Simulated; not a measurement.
## BiN (built on the sites of a database entry of YN), mode at Γ of 204.1i cm⁻¹, pattern of space group no. 160: energy from the parent against largest atomic shift, fitted and tested on a withheld row

System: BiN (built on the sites of a database entry of YN), mode at Γ of 204.1i cm⁻¹, pattern of space group no. 160, 1 Bi and 1 N in the cell. Cell as run: a = 3.593, b = 3.593, c = 3.593 Å, angles 60.0, 60.0, 60.0°, 2 atoms. From the study “What BiN (built on the sites of a database entry of YN) distorts into”.

Method: DFT PBEsol, scalar-relativistic, plane waves, PAW. Settings shared by all rows: cutoff 420 eV, 12×12×12 k-mesh. Each path keeps the symmetry of its pattern, so a lower phase may lie along a pattern not tried. Spin-orbit coupling is left out, which can matter for the heavy elements here.

The table, with one value held back:

```tsv
largest atomic shift (Å)	energy from the parent (meV/atom)
0	0.00
0.04	?
0.08	-3.46
0.14	-9.50
0.22	-18.51
0.32	-23.29
0.45	-2.91
0.6	74.09
```

Q: Choose a law, fit it, and give the withheld energy from the parent (largest atomic shift = 0.04 Å).

**Law.** Measured from the parent, where it is zero, the energy is expanded in even powers of the amplitude, as for a mode whose two signs are alike. In symbols, E = c2 u² + c4 u⁴ + c6 u⁶, with energy from the parent in meV/atom.

**Fit.** Least squares on 6 rows gives c2 = -520.63, c4 = 3129.9 and c6 = -3089.37.

```tsv
largest atomic shift (Å)	computed	fit	computed − fit
0.08	-3.46	-3.205	-0.255
0.14	-9.50	-9.025	-0.475
0.22	-18.51	-18.217	-0.293
0.32	-23.29	-23.810	0.520
0.45	-2.91	-2.736	-0.174
0.6	74.09	74.071	0.019
```

The quadratic term is negative, so the parent is unstable along this mode; the fit's minimum lies at u = 0.312 Å, 23.9 meV/atom down.

**Prediction.** At largest atomic shift = 0.04 Å the law predicts -0.825 meV/atom. The computed value is -0.90 meV/atom, 0.075 below the prediction. The row lies between zero, where the law vanishes, and the first fitted row, so this is an interpolation. The miss is smaller than the rms residual of the fit, 0.336.

Measured cost of this study's runs, whether or not they are used above (PBEsol, BiN, 2 atoms, cutoff 420 eV), all on 4 threads of Arm Neoverse V2, shared host:

| run | k-mesh | q-mesh | runs | wall time |
| --- | --- | --- | --- | --- |
| SCF | 8×8×8 | – | 1 | 0.33 s |
| cell relaxation | 8×8×8 | – | 1 | 3 s |
| cell relaxation | 10×10×10 | – | 2 | 1.7 to 4.4 s each |
| cell relaxation | 12×12×12 | – | 2 | 2.1 to 15 s each |
| DFPT phonons | 12×12×12 | – | 1 | 4.7 s |
| DFPT phonons | 12×12×12 | 4×4×4 | 1 | 2.7 min |
| SCF | 12×12×12 | – | 18 | 0.56 to 2 s each |
| DFPT phonons and Raman tensors | 10×10×10 | – | 1 | 4.5 min |

[Logs are printed without paths, hosts, clocks, repeated set-up lines and the standing remarks that a program may print on its own settings, such as how far it seeks lower states.]

[Hosts, paths, dates, database ids (printed as entryN), source tags and the programs' standing remarks are cut or masked in the printed files.]
